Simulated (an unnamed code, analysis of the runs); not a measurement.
# Scatterers in a linear C chain

Which defect blocks the current most, and in which spin?

Calculated with the unnamed code; DFT PBE, plane waves, PAW; relaxation of a chain's period, in the first sound run; inputs show where later runs differ.

Most raw output is cut from this account.

## Step 1: Set-up

The cell holds 1 atom: 1 C. Its edges and angles: a = 7.500 Å, b = 7.500 Å, c = 1.414 Å, α = 90.0°, β = 90.0°, γ = 90.0°. Vacuum lies along a and b. The structure's axis is c.

## Step 2: Relaxation of atoms and period

Band widths follow the bond lengths, so the chain is relaxed first. The atoms and the third cell vector are free; the box across stays fixed as vacuum. Moments are seeded so that a magnetic state can form if it lies lower. A Fermi-Dirac smearing is set since the result may be a metal. The pressure printed is a third of the stress's trace over the whole box, vacuum included; only the stress along the axis is relaxed.

File input.yaml:

```yaml
crystal:
  lattice:
    - [7.5, 0.0, 0.0]
    - [0.0, 7.5, 0.0]
    - [0.0, 0.0, 1.4136]
  atoms:
    - { symbol: C, position: [0.5, 0.5, 0.0], spin: 0.3 }
magnetization:
  spin_polarized: true
kpoints:
  mp_grid: { grid: [1, 1, 57] }
scf:
  occupations: { method: fermi_dirac, width: 0.05 }
hamiltonian:
  xc: pbe
relax:
  cell: { fix: [a, b, alpha, beta, gamma] }
  max_steps: 60
```

On the command line:

```bash
dft run input.yaml --threads 4 --pin off --max-ram 8192MiB --backend cpu --events-out ev --progress --plain --runs-dir out
```

The job ended after 3.2 s (4 threads of Intel Xeon Platinum 8488C (Sapphire Rapids), shared host; peak memory 0.38 GiB).

Step by step:

| step | energy less that of the first step (eV) | largest force component (eV/Å) | pressure (GPa) | volume (Å³) |
| --- | --- | --- | --- | --- |
| 1 | 0.0000 | 0.0000 | -6.62 | 79.52 |
| 2 | -0.3864 | 0.0000 | -3.76 | 75.64 |
| 3 | -0.5166 | 0.0000 | 0.53 | 71.76 |
| 4 | -0.5183 | 0.0000 | 0.01 | 72.16 |
| 5* | -0.5170 | 0.0000 | -0.02 | 72.16 |
| 6 | -0.5170 | 0.0000 | 0.01 | 72.14 |
| 7* | -0.5170 | 0.0000 | 0.01 | 72.14 |

Relaxation steps marked * repeat the geometry before them on a plane-wave basis chosen anew for their cell, so energy and pressure can jump there.

| cell as run | before | after | change |
| --- | --- | --- | --- |
| c (Å) | 1.414 | 1.283 | -9.3 % |

Final coordinates:

```xyz
1
Lattice="7.5000 0.0000 0.0000 0.0000 7.5000 0.0000 0.0000 0.0000 1.2825" Properties=species:S:1:pos:R:3
C     3.7500    3.7500    0.0000
```

Numbers from this step:

```
energy at zero smearing    : -249.9572 eV
cell length along the wire : 1.283 Å
```

The cell's length comes to 1.283 Å with no moment.

## Step 3: Bands of the perfect wire

This step: DFT PBE, plane waves, PAW; channels and complex bands of a perfect chain (unnamed code).

At the relaxed period the Bloch states of the perfect chain are found at each energy: those that move forward count the open channels, and those that decay describe how a disturbance dies away inside the wire itself. An energy step of 0.035 eV is under the 0.039 eV that the program asks for its thermal average at 300 K.

File input.yaml:

```yaml
crystal:
  lattice:
    - [7.5, 0.0, 0.0]
    - [0.0, 7.5, 0.0]
    - [0.0, 0.0, 1.2825155506]
  atoms:
    - { symbol: C, position: [0.5, 0.5, 0.0] }
kpoints:
  mp_grid: { grid: [1, 1, 63] }
scf:
  occupations: { method: fermi_dirac, width: 0.05 }
hamiltonian:
  xc: pbe
output:
  transmission:
    e_range: [-2, 2]
    de: 0.035
    kmesh: [1, 1]
    reduced_basis: true
    leads: [[0, 0]]
```

The job ended after 2.6 s (4 threads; peak memory 0.41 GiB; 7.8 s of CPU time).

This step gave:

```
energy at zero smearing                                  : -249.9578 eV
channels at the energy nearest the Fermi level, one spin : 2
conductance of the lead as this run defines it           : 2.000 G₀
band gap                                                 : 0 eV
```

The open channels of the lead, one spin stays at 2 for energy from -2 to 1.99 eV.

The slowest values at each energy, most degenerate partners merged, listed up to 1.5 1/Å. Table of Im kz of the slowest decaying states by energy, zero at the Fermi level:

| energy (eV) | decay 1 (Å⁻¹) | decay 2 (Å⁻¹) | decay 3 (Å⁻¹) | decay 4 (Å⁻¹) |
| --- | --- | --- | --- | --- |
| -2.000 | 0.866 | 1.27 | 1.47 | - |
| -1.790 | 0.867 | 1.25 | 1.45 | 1.50 |
| -1.615 | 0.868 | 1.23 | 1.43 | 1.48 |
| -1.405 | 0.869 | 1.20 | 1.41 | 1.46 |
| -1.195 | 0.870 | 1.18 | 1.39 | 1.44 |
| -0.985 | 0.870 | 1.16 | 1.37 | 1.42 |
| -0.810 | 0.869 | 1.14 | 1.36 | 1.41 |
| -0.600 | 0.868 | 1.11 | 1.33 | 1.39 |
| -0.390 | 0.867 | 1.09 | 1.31 | 1.37 |
| -0.215 | 0.865 | 1.06 | 1.30 | 1.35 |
| -0.005 | 0.863 | 1.04 | 1.27 | 1.33 |
| 0.205 | 0.860 | 1.01 | 1.25 | 1.31 |
| 0.415 | 0.857 | 0.980 | 1.23 | 1.29 |
| 0.590 | 0.854 | 0.955 | 1.21 | 1.27 |
| 0.800 | 0.850 | 0.925 | 1.19 | 1.25 |
| 1.010 | 0.846 | 0.894 | 1.17 | 1.22 |
| 1.185 | 0.841 | 0.867 | 1.15 | 1.20 |
| 1.395 | 0.834 | 0.836 | 1.12 | 1.18 |
| 1.605 | 0.799 | 0.830 | 1.10 | 1.16 |
| 1.815 | 0.762 | 0.824 | 1.07 | 1.13 |

By hand: the program gives 2.7549 × 10^14 S/m² over the cell's cross-section of 56.25 Å² = 5.625 × 10^-19 m², so one cell conducts 1.550 × 10^-4 S. Divided by G0 = 2e²/h = 7.748 × 10^-5 S this is 2.00 G0, a resistance of 6.45 kΩ.

At the computed energy nearest the Fermi level there are 2 channels a spin, and the thermal average gives 2.00 G₀.

## Step 4: The open system, 16 atoms, defect one atom moved sideways, not relaxed

This step: DFT PBE, plane waves, PAW; transmission of a junction in a chain (unnamed code).

System of this step: linear C chain, one atom moved sideways, not relaxed. The cell holds 16 atoms: 16 C. Its edges and angles: a = 7.500 Å, b = 7.500 Å, c = 20.520 Å, α = 90.0°, β = 90.0°, γ = 90.0°. Regions: held atoms, 8 atoms (8 C); free atoms, 8 atoms (8 C). Vacuum lies along a and b. The structure's axis is c.

The cell is now read as a scatterer between two semi-infinite leads, named by two sites one period apart. The scattering states in its self-consistent potential are matched to the leads' states at each energy. One point across is taken, as for a wire in vacuum.

File input.yaml:

```yaml
crystal:
  lattice:
    - [7.5, 0.0, 0.0]
    - [0.0, 7.5, 0.0]
    - [0.0, 0.0, 20.5202488094]
  atoms:
    - { symbol: C, position: [0.5, 0.5, 0.0] }
    - { symbol: C, position: [0.5, 0.5, 0.0625] }
    - { symbol: C, position: [0.5, 0.5, 0.125] }
    - { symbol: C, position: [0.5, 0.5, 0.1875] }
    - { symbol: C, position: [0.5, 0.5, 0.25] }
    - { symbol: C, position: [0.5, 0.5, 0.3125] }
    - { symbol: C, position: [0.5, 0.5, 0.375] }
    - { symbol: C, position: [0.5, 0.5, 0.4375] }
    - { symbol: C, position: [0.66, 0.5, 0.5] }
    - { symbol: C, position: [0.5, 0.5, 0.5625] }
    - { symbol: C, position: [0.5, 0.5, 0.625] }
    - { symbol: C, position: [0.5, 0.5, 0.6875] }
    - { symbol: C, position: [0.5, 0.5, 0.75] }
    - { symbol: C, position: [0.5, 0.5, 0.8125] }
    - { symbol: C, position: [0.5, 0.5, 0.875] }
    - { symbol: C, position: [0.5, 0.5, 0.9375] }
kpoints:
  mp_grid: { grid: [1, 1, 6] }
scf:
  occupations: { method: fermi_dirac, width: 0.05 }
hamiltonian:
  xc: pbe
output:
  transmission:
    e_range: [-2, 2]
    de: 0.035
    kmesh: [1, 1]
    reduced_basis: true
    leads: [[15, 0]]
  dos: { projected: true, e_range: [-4, 3] }
  write_potential: true
  write_density: true
  volumetric_format: npy
  elf: true
```

Run time: 12 s. Hardware: 4 threads; peak memory 1.3 GiB; 40 s of CPU time.

Numbers from this step:

- energy at zero smearing: -3993.5056 eV
- transmission at the energy nearest the Fermi level, one spin: 0.9890
- step of the lead's Hamiltonian: 13.3 meV
- conductance of the junction: 0.9897 G₀

Table of transmission, one spin by energy, zero at the Fermi level:

| energy (eV) | transmission, one spin |
| --- | --- |
| -2.000 | 0.386 |
| -1.790 | 0.442 |
| -1.615 | 0.499 |
| -1.405 | 0.576 |
| -1.195 | 0.656 |
| -0.985 | 0.733 |
| -0.810 | 0.792 |
| -0.600 | 0.855 |
| -0.390 | 0.910 |
| -0.215 | 0.949 |
| -0.005 | 0.989 |
| 0.205 | 1.02 |
| 0.415 | 1.04 |
| 0.485 | 1.04 |
| 0.590 | 1.04 |
| 0.800 | 1.01 |
| 1.010 | 0.955 |
| 1.185 | 0.886 |
| 1.395 | 0.787 |
| 1.605 | 0.682 |
| 1.815 | 0.579 |

The open channels of the lead, one spin stays at 2 for energy from -2 to 1.99 eV.

Projected DOS an atom over height of the atomic layer and energy from the Fermi level. Layers: C C C C C C C C C C C C C C C C (hydrogen named only where alone); broadened by a Gaussian of 0.15 eV, since few k-points sample the long cell.

Ten even steps from '0' (0.02 states/eV) to '9' (1.08 states/eV), each cell a mean:
```
3031120454021130
3131221484122131
1010010151010010
0000000040000000
0101010252010101
0505050757050505
0303030444030303
0101010141010101
1111010141010111
4040322545223040
4041321535123140
2021120333021120
1111101232101111
0411404454404114
0411403424304114
0311302333203113
3113023383320311
4114013353310411
5225225787522522
2212213686312212
0231133545331132
0594179747971495
```
Columns: height of the atomic layer (Å) from 0 to 19.2; rows upwards: energy from the Fermi level (eV) from -3.98 to 1.47.

Valence density in the ca plane at fractional y = 0.500, with atoms of C within 0.2 Å of it. It is the smooth field of the valence electrons, not physical close to the nuclei.

Values in e/Å³, 11 rows by 16 columns, each cell a mean:
```
0.0 0.0 0.0 0.0 0.0 0.0 0.0 0.0 0.0 0.0 0.0 0.0 0.0 0.0 0.0 0.0
0.0 0.0 0.0 0.0 0.0 0.0 0.0 0.0 0.0 0.0 0.0 0.0 0.0 0.0 0.0 0.0
0.0 0.0 0.0 0.0 0.0 0.5 0.4 0.0 0.0 0.0 0.0 0.0 0.0 0.0 0.0 0.0
0.1 0.1 0.1 0.1 0.2 1.2 1.0 0.1 0.1 0.1 0.1 0.1 0.1 0.1 0.1 0.1
1.0 1.0 1.0 1.1 1.0 1.0 1.0 1.0 1.1 1.0 1.0 1.0 1.0 1.0 1.0 1.0
2.0 2.0 2.0 2.0 1.8 0.7 0.9 1.9 2.0 2.0 2.0 2.0 1.9 1.9 2.0 2.0
0.6 0.6 0.6 0.6 0.6 0.2 0.3 0.6 0.6 0.6 0.6 0.6 0.6 0.6 0.6 0.6
0.1 0.1 0.1 0.1 0.1 0.0 0.0 0.1 0.1 0.1 0.1 0.1 0.1 0.1 0.1 0.1
0.0 0.0 0.0 0.0 0.0 0.0 0.0 0.0 0.0 0.0 0.0 0.0 0.0 0.0 0.0 0.0
0.0 0.0 0.0 0.0 0.0 0.0 0.0 0.0 0.0 0.0 0.0 0.0 0.0 0.0 0.0 0.0
0.0 0.0 0.0 0.0 0.0 0.0 0.0 0.0 0.0 0.0 0.0 0.0 0.0 0.0 0.0 0.0
```
Columns run along c (16.0 Å, from fractional 0.22 to 1.00 of the cell), rows up along a (7.5 Å). Atoms in or near the plane, at fractional coordinates: C at (0.25, 0.50), C at (0.31, 0.50), C at (0.38, 0.50), C at (0.44, 0.50), C at (0.50, 0.66), C at (0.56, 0.50), C at (0.62, 0.50), C at (0.69, 0.50), C at (0.75, 0.50), C at (0.81, 0.50), C at (0.88, 0.50), C at (0.94, 0.50).

ELF in the ca plane at fractional y = 0.500, with atoms of C within 0.2 Å of it. It is the smooth field of the valence electrons, not physical close to the nuclei.

Values, 11 rows by 16 columns, each cell a mean:
```
0.00 0.00 0.00 0.00 0.03 0.30 0.26 0.02 0.00 0.00 0.00 0.00 0.00 0.00 0.00 0.00
0.00 0.01 0.00 0.00 0.13 0.76 0.69 0.07 0.00 0.00 0.01 0.00 0.00 0.01 0.00 0.00
0.07 0.08 0.05 0.05 0.19 0.89 0.84 0.11 0.05 0.06 0.09 0.07 0.07 0.08 0.07 0.07
0.42 0.45 0.37 0.41 0.32 0.63 0.66 0.29 0.42 0.38 0.45 0.41 0.41 0.44 0.40 0.43
0.69 0.74 0.68 0.69 0.61 0.69 0.73 0.63 0.68 0.66 0.73 0.72 0.66 0.66 0.68 0.73
0.54 0.64 0.57 0.46 0.48 0.60 0.65 0.54 0.45 0.50 0.61 0.61 0.48 0.45 0.53 0.64
0.68 0.71 0.67 0.66 0.74 0.48 0.58 0.73 0.66 0.65 0.71 0.69 0.66 0.67 0.67 0.70
0.29 0.31 0.25 0.32 0.44 0.19 0.26 0.42 0.30 0.26 0.31 0.28 0.28 0.30 0.27 0.29
0.04 0.04 0.03 0.05 0.10 0.02 0.04 0.10 0.05 0.03 0.04 0.03 0.03 0.04 0.03 0.04
0.00 0.00 0.00 0.00 0.01 0.00 0.00 0.01 0.00 0.00 0.00 0.00 0.00 0.00 0.00 0.00
0.00 0.00 0.00 0.00 0.00 0.01 0.00 0.00 0.00 0.00 0.00 0.00 0.00 0.00 0.00 0.00
```
Columns run along c (16.0 Å, from fractional 0.22 to 1.00 of the cell), rows up along a (7.5 Å). Atoms in or near the plane, at fractional coordinates: C at (0.25, 0.50), C at (0.31, 0.50), C at (0.38, 0.50), C at (0.44, 0.50), C at (0.50, 0.66), C at (0.56, 0.50), C at (0.62, 0.50), C at (0.69, 0.50), C at (0.75, 0.50), C at (0.81, 0.50), C at (0.88, 0.50), C at (0.94, 0.50).

Electrostatic potential energy in the ca plane at fractional y = 0.500, with atoms of C within 0.2 Å of it. With pseudopotentials it is smooth inside the atoms' cores, unlike the true potential.

Values in eV, 11 rows by 16 columns, each cell a mean:
```
  1   1   1   2   2   2   2   2   2   1   1   1   1   1   1   1
  1   1   1   2   2   2   2   2   2   1   1   1   1   1   1   1
  1   1   1   1   1  -8  -6   1   1   1   1   1   1   1   1   1
 -1   0   0   0  -1 -41 -32   0   0  -1   0  -1  -1  -1  -1  -1
-23 -21 -23 -25 -25 -22 -21 -23 -25 -25 -22 -22 -25 -26 -24 -21
-52 -50 -52 -58 -57 -13 -22 -54 -59 -55 -51 -51 -56 -60 -53 -50
-11 -10 -11 -12 -12  -2  -4 -11 -13 -12 -10 -11 -12 -13 -12 -10
  0   0   0   1   1   1   1   1   1   0   0   0   0   0   0   0
  1   1   1   2   2   2   2   2   1   1   1   1   1   1   1   1
  1   1   1   2   2   2   2   2   2   1   1   1   1   1   1   1
  1   1   1   2   2   2   2   2   2   1   1   1   1   1   1   1
```
Columns run along c (16.0 Å, from fractional 0.22 to 1.00 of the cell; values clipped at the 3rd and 97th percentile), rows up along a (7.5 Å). Atoms in or near the plane, at fractional coordinates: C at (0.25, 0.50), C at (0.31, 0.50), C at (0.38, 0.50), C at (0.44, 0.50), C at (0.50, 0.66), C at (0.56, 0.50), C at (0.62, 0.50), C at (0.69, 0.50), C at (0.75, 0.50), C at (0.81, 0.50), C at (0.88, 0.50), C at (0.94, 0.50).

By hand: the program gives 1.3632 × 10^14 S/m² over the cell's cross-section of 56.25 Å² = 5.625 × 10^-19 m², so one cell conducts 7.668 × 10^-5 S. Divided by G0 = 2e²/h = 7.748 × 10^-5 S this is 0.990 G0, a resistance of 13.0 kΩ.

The conductance is 0.990 G₀, with 2 channels a spin open in the lead. The lead's Hamiltonian steps by 13.3 meV, which the program lets pass, though it counts in the error estimate.

## Step 5: Landauer integrals, 16 atoms

This step: Landauer integrals over the computed T(E), interpolated linearly between its energies (analysis of the runs above).

Conductance and thermopower are moments of T(E) over the thermal window; sliding the window along E stands for a gate that leaves T(E) rigid.

Numbers from this step:

- conductance at 300 K, interpolated from T(E): 0.9896 G₀
- thermopower at 300 K: -1.271 μV/K
- Lorenz number over L0: 0.9986

T(E) held rigid; rough near sharp steps of T(E). Table of conductance at 300 K by shift of the leads' level:

shift of the leads' level (eV), conductance at 300 K (G₀) and a bar from the least value:
```
    -1.65       0.49 
    -1.55       0.52 ##
    -1.40       0.58 #####
    -1.30       0.62 #######
    -1.20       0.65 #########
    -1.10       0.69 ###########
    -0.95       0.75 ##############
    -0.85       0.78 ################
    -0.75       0.81 ##################
    -0.65       0.84 ###################
    -0.50       0.88 #####################
    -0.40       0.91 #######################
    -0.30       0.93 ########################
    -0.15       0.96 ##########################
    -0.05       0.98 ###########################
     0.05       1.00 ############################
     0.15       1.01 #############################
     0.30       1.03 #############################
     0.40       1.04 ##############################
     0.50       1.04 ##############################
     0.65       1.03 ##############################
     0.75       1.02 #############################
     0.85       1.00 ############################
     0.95       0.97 ##########################
     1.10       0.92 ########################
     1.20       0.88 #####################
     1.30       0.83 ###################
     1.40       0.78 ################
     1.55       0.71 ############
     1.65       0.66 #########
```

T(E) held rigid; rough near sharp steps of T(E). Table of thermopower at 300 K by shift of the leads' level:

| shift of the leads' level (eV) | thermopower at 300 K (μV/K) |
| --- | --- |
| -1.65 | -5.08 |
| -1.55 | -5.02 |
| -1.40 | -4.77 |
| -1.30 | -4.53 |
| -1.20 | -4.23 |
| -1.10 | -3.92 |
| -0.95 | -3.42 |
| -0.85 | -3.10 |
| -0.75 | -2.79 |
| -0.65 | -2.51 |
| -0.50 | -2.15 |
| -0.40 | -1.94 |
| -0.30 | -1.76 |
| -0.15 | -1.51 |
| -0.05 | -1.35 |
| 0.05 | -1.19 |
| 0.15 | -0.994 |
| 0.30 | -0.638 |
| 0.40 | -0.337 |
| 0.50 | 0.0209 |
| 0.65 | 0.668 |
| 0.75 | 1.17 |
| 0.85 | 1.70 |
| 0.95 | 2.27 |
| 1.10 | 3.12 |
| 1.20 | 3.66 |
| 1.30 | 4.17 |
| 1.40 | 4.63 |
| 1.55 | 5.22 |
| 1.65 | 5.54 |

The two levels move by half the bias each and T(E) is held rigid. The current from the zero-bias T(E) by bias:

| bias (V) | current from the zero-bias T(E) (μA) |
| --- | --- |
| 0.000 | 0 |
| 0.100 | 7.67 |
| 0.200 | 15.3 |
| 0.300 | 23.0 |
| 0.400 | 30.6 |
| 0.500 | 38.3 |
| 0.600 | 45.9 |
| 0.700 | 53.4 |
| 0.800 | 61.0 |
| 0.900 | 68.5 |
| 1.000 | 76.0 |
| 1.100 | 83.4 |
| 1.200 | 90.8 |
| 1.300 | 98.0 |
| 1.400 | 105 |
| 1.500 | 112 |
| 1.600 | 119 |
| 1.700 | 126 |
| 1.800 | 133 |
| 1.900 | 140 |
| 2.000 | 147 |

By hand, Mott's formula: S = −(π²k²T/3e) d ln T/dE, and π²k²T/3e = 7.33 μV/K × eV at 300 K. The computed T is 0.976 at -0.075 eV and 1.00 at +0.065 eV, so d ln T/dE ≈ 0.175 per eV and S ≈ -1.28 μV/K, against -1.27 from the integrals.

The thermopower is -1.27 μV/K. The Lorenz ratio is 1.00, where the Wiedemann-Franz law gives 1. Moving the level by up to 0.1 eV either way gives -1.4 to -1.1 μV/K.

## Step 6: Relaxation of the scattering region, 16 atoms, spin none, defect one C replaced by Ag

This step: DFT PBE, plane waves, PAW; relaxation of a junction in a chain, ends held (unnamed code).

System of this step: linear C chain, one C replaced by Ag. The cell holds 16 atoms: 15 C and 1 Ag. Its edges and angles: a = 7.500 Å, b = 7.500 Å, c = 21.762 Å, α = 90.0°, β = 90.0°, γ = 90.0°. Regions: held atoms, 7 atoms (7 C); free atoms, 9 atoms (8 C and 1 Ag). Vacuum lies along a and b. The structure's axis is c.

9 atoms at the defect are free to relax, while 7 stay where the perfect chain has them, so that the ends still repeat as a lead.

File input.yaml:

```yaml
crystal:
  lattice:
    - [7.5, 0.0, 0.0]
    - [0.0, 7.5, 0.0]
    - [0.0, 0.0, 21.7622488094]
  atoms:
    - { symbol: C, position: [0.5, 0.5, 0.0] }
    - { symbol: C, position: [0.5, 0.5, 0.058933043] }
    - { symbol: C, position: [0.5, 0.5, 0.117866087] }
    - { symbol: C, position: [0.5, 0.5, 0.17679913] }
    - { symbol: C, position: [0.5, 0.5, 0.235732173] }
    - { symbol: C, position: [0.5, 0.5, 0.294665216] }
    - { symbol: C, position: [0.5, 0.5, 0.35359826] }
    - { symbol: C, position: [0.5, 0.5, 0.412531303] }
    - { symbol: Ag, position: [0.5, 0.5, 0.5] }
    - { symbol: C, position: [0.5, 0.5, 0.587468697] }
    - { symbol: C, position: [0.5, 0.5, 0.64640174] }
    - { symbol: C, position: [0.5, 0.5, 0.705334784] }
    - { symbol: C, position: [0.5, 0.5, 0.764267827] }
    - { symbol: C, position: [0.5, 0.5, 0.82320087] }
    - { symbol: C, position: [0.5, 0.5, 0.882133913] }
    - { symbol: C, position: [0.5, 0.5, 0.941066957] }
kpoints:
  mp_grid: { grid: [1, 1, 3] }
scf:
  occupations: { method: fermi_dirac, width: 0.05 }
hamiltonian:
  xc: pbe
relax:
  constraints: [{ sites: [0, 1, 2, 3, 13, 14, 15] }]
  f_tol: 0.03
  max_steps: 40
```

Elapsed: 6.9 s, on 4 threads; peak memory 1.3 GiB; 25 s of CPU time.

Step by step:

| step | energy less that of the first step (eV) | largest force component (eV/Å) |
| --- | --- | --- |
| 1 | 0.0000 | 2.8094 |
| 2 | -0.1454 | 1.0393 |
| 3 | -0.1638 | 0.0783 |
| 4 | -0.1639 | 0.0109 |

Forces are held to the 16 operations that the run works with; a distortion that breaks them can't arise in this run.

The atoms that moved most (Å):

| atom | dx | dy | dz | length |
| --- | --- | --- | --- | --- |
| C8 | 0.000 | 0.000 | -0.041 | 0.041 |
| C10 | 0.000 | 0.000 | 0.041 | 0.041 |
| C6 | 0.000 | 0.000 | -0.027 | 0.027 |
| C12 | 0.000 | 0.000 | 0.027 | 0.027 |
| C7 | 0.000 | 0.000 | -0.008 | 0.008 |
| C11 | 0.000 | 0.000 | 0.008 | 0.008 |

Numbers from this step:

* energy at zero smearing: -11336.8438 eV

The largest force component on a free atom ends at 0.011 eV/Å, under the limit of 0.03. Ag ends nearest to C at 1.94 Å and C at 1.94 Å.

(Part 1 of 3 ends here.)

[Logs are printed without paths, hosts, clocks, repeated set-up lines and the standing remarks that a program may print on its own settings, such as how far it seeks lower states.]

[Hosts, paths, dates, database ids (printed as entryN), source tags and the programs' standing remarks are cut or masked in the printed files.]
